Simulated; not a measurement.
# Calculated records

```
! title: Tc of Mg-Hf-Hf-Mg stack of (111) layers from its phonons
! method: DFT PBEsol, scalar-relativistic, plane waves, PAW; PAW set soft_1
! program: unnamed code
! settings of one run: cutoff 420 eV, 12×12×1 k-mesh, Methfessel-Paxton occupations, smearing width 0.2 eV, 18×18×1 scattering mesh, 3×3×1 q-mesh, PAW set soft 1
! cost: 9 runs, 40 min in all on 4 threads of Arm Neoverse V2, shared host (the runs of this entry)
! notes: In doubt: the program doubts the meshes or the phonons of the coupling sums (in some of the runs), which bears on λ, Tc and transport values. Values taken over the cell’s volume include its vacuum. The program’s warnings: eigensolver not converged, symmetry narrowed by fft grid and vibrations at or below zero. The resistivity is not converged: the component that moves most changes by 19 % between the two finest meshes at 300 K. No spin–orbit coupling, which matters for Hf. The structure is a hand-built model. By the run’s own test λ is not converged in the fine mesh: it moves by 19 % between the two finest, and by up to 29 % in the other runs. [rest of the remark cut]
! meshes: q 3×3×1, k 12×12×1, scattering 18×18×1
! coupling constant λ: 1.17
! log mean phonon energy ħω_log: 6.51 meV
! Allen–Dynes Tc at μ* = 0.1: 7.16 K
! Allen–Dynes Tc at μ* = 0.13: 6.25 K
! anisotropic Eliashberg Tc at μ* = 0.1: 7.04 K
! anisotropic Eliashberg Tc at μ* = 0.13: 6 K
CELL_PARAMETERS angstrom
3.11660 0.00000 0.00000
-1.55830 2.69906 0.00000
0.00000 0.00000 39.31182
ATOMIC_POSITIONS crystal
Mg 0.00000 0.00000 0.13985
Hf 0.33333 0.66667 0.20842
Hf 0.66667 0.33333 0.26869
Mg 0.00000 0.00000 0.33726
```

[Logs are printed without paths, hosts, clocks, repeated set-up lines and the standing remarks that a program may print on its own settings, such as how far it seeks lower states.]

[Hosts, paths, dates, database ids (printed as entryN), source tags and the programs' standing remarks are cut or masked in the printed files.]
